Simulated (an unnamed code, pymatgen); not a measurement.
**Zn2NiS4: calculated diffraction lines**

Space group I4/mmm (no. 139), a = 4.6808 Å, c = 11.5172 Å.

```csv
site,atom,x,y,z
4e,Zn,0,0,0.3888
2a,Ni,0,0,0
4c,S,1/2,0,0
4e,S,0,0,0.1953
```

A made-up structure: cell and coordinates come from a PBE relaxation of a made-up starting structure.

Give the powder pattern for Cu Kα (mean) X-rays, λ = 1.54184 Å, 2θ from 5° to 70° (lines of intensity 0.5 or more; isotropic B of 1.08 Å² (Zn), 1.37 Å² (Ni) and 1.24 Å² (S)).

```
2θ (°)   d (Å)      I  hkl
15.387  5.7586   51.9  002
20.481  4.3364    3.6  101
26.938  3.3098  100.0  110
30.106  2.9684   21.4  103
31.168  2.8696    2.6  112
38.464  2.3404   95.3  200
41.572  2.1724   19.7  114
41.656  2.1682   14.0  202
43.803  2.0668   76.3  105
43.963  2.0596    1.3  211
47.359  1.9195    1.5  006
49.602  1.8379   10.0  213
55.326  1.6605    0.8  116
55.529  1.6549   27.1  220
57.984  1.5905    4.4  222
59.687  1.5492   51.3  215
62.587  1.4842    2.2  206
62.774  1.4802   13.5  310
64.463  1.4455    1.9  303
64.754  1.4397    2.2  008
```

The strongest lines are 110 at 26.94°, 200 at 38.46° and 105 at 43.80°. Calculated with pymatgen: kinematic powder X-ray diffraction, neutral independent atoms without anomalous dispersion, Lorentz-polarisation factor of an unpolarised beam without monochromator.

Intensity goes as |F|² × multiplicity × Lorentz-polarisation factor, with F = Σ f exp(−B s²) × Σ exp 2πi(hx + ky + lz) over the elements, s = sin θ/λ (f in electrons):

| hkl | s (Å⁻¹) | Zn: f·T × phase sum | Ni: f·T × phase sum | S: f·T × phase sum | abs F | m | LP | I |
| --- | --- | --- | --- | --- | --- | --- | --- | --- |
| 110 | 0.151 | 25.45 × (4.00) | 23.20 × (2.00) | 12.20 × (0.00) | 148.2 | 4 | 34.0 | 100.0 |
| 114 | 0.230 | 21.91 × (-3.76) | 19.61 × (2.00) | 9.71 × (-3.22) | 74.5 | 8 | 13.2 | 19.7 |
| 112 | 0.174 | 24.43 × (0.69) | 22.16 × (2.00) | 11.40 × (-7.09) | 19.7 | 8 | 24.9 | 2.6 |

For 110, |F| is 60 % of what all atoms in phase would give; for 112 it is 8 %.

Give the powder pattern for neutrons of λ = 1.622 Å, 2θ from 5° to 85° (the 25 strongest lines; no thermal factor).

| 2θ (°) | d (Å) | I | hkl |
| --- | --- | --- | --- |
| 16.192 | 5.7586 | 38.6 | 002 |
| 21.558 | 4.3364 | 6.0 | 101 |
| 28.367 | 3.3098 | 66.5 | 110 |
| 31.711 | 2.9684 | 28.4 | 103 |
| 40.549 | 2.3404 | 80.0 | 200 |
| 43.842 | 2.1724 | 3.2 | 114 |
| 43.931 | 2.1682 | 23.4 | 202 |
| 46.208 | 2.0668 | 82.4 | 105 |
| 46.378 | 2.0596 | 2.9 | 211 |
| 49.985 | 1.9195 | 4.3 | 006 |
| 52.370 | 1.8379 | 23.3 | 213 |
| 53.046 | 1.8161 | 3.8 | 204 |
| 58.688 | 1.6549 | 43.1 | 220 |
| 61.313 | 1.5905 | 13.6 | 222 |
| 63.135 | 1.5492 | 100.0 | 215 |
| 66.244 | 1.4842 | 11.2 | 206 |
| 66.446 | 1.4802 | 30.8 | 310 |
| 68.259 | 1.4455 | 7.8 | 303 |
| 68.573 | 1.4397 | 6.0 | 008 |
| 75.804 | 1.3202 | 3.6 | 118 |
| 76.058 | 1.3164 | 2.7 | 314 |
| 77.776 | 1.2918 | 38.1 | 305 |
| 80.637 | 1.2534 | 8.8 | 226 |
| 82.516 | 1.2298 | 12.5 | 323 |
| 82.810 | 1.2262 | 19.1 | 208 |

The strongest lines are 215 at 63.13°, 105 at 46.21° and 200 at 40.55°. Calculated with pymatgen: kinematic powder neutron diffraction, constant wavelength, bound coherent scattering lengths of natural elements, Lorentz factor 1/(sin² θ cos θ), nuclear scattering alone.

Intensity goes as |F|² × multiplicity × Lorentz factor, with F = Σ b exp(−B s²) × Σ exp 2πi(hx + ky + lz) over the elements, s = sin θ/λ (b in fm):

| hkl | s (Å⁻¹) | Zn: b·T × phase sum | Ni: b·T × phase sum | S: b·T × phase sum | abs F | m | L | I |
| --- | --- | --- | --- | --- | --- | --- | --- | --- |
| 215 | 0.323 | 5.68 × (3.75) | 10.30 × (2.00) | 2.85 × (3.96) | 53.2 | 16 | 4.3 | 100.0 |
| 204 | 0.275 | 5.68 × (-3.76) | 10.30 × (2.00) | 2.85 × (4.78) | 12.8 | 8 | 5.6 | 3.8 |
| 006 | 0.260 | 5.68 × (-1.99) | 10.30 × (2.00) | 2.85 × (5.89) | 26.1 | 2 | 6.2 | 4.3 |

For 215, |F| is 80 % of what all atoms in phase would give; for 204 it is 19 %.

Scattering powers: Zn Z = 30, b = 5.68 fm, Ni Z = 28, b = 10.3 fm and S Z = 16, b = 2.847 fm.

Wall times of the underlying runs (Zn2NiS4), all on 4 threads of Intel Xeon Platinum 8488C (Sapphire Rapids), shared host:

| program | run | level | atoms | k-mesh | cutoff | wall time |
| --- | --- | --- | --- | --- | --- | --- |
| pymatgen | X-ray powder pattern | – | – | – | – | 3.5 s |
| pymatgen | neutron powder pattern | – | – | – | – | 1.4 s |
| unnamed code | cell relaxation | PBE, spin-polarised | 7 | 9×9×9 | 420 eV | 3.1 min |

[Logs are printed without paths, hosts, clocks, repeated set-up lines and the standing remarks that a program may print on its own settings, such as how far it seeks lower states.]

[A formula made up here can match a known compound.]
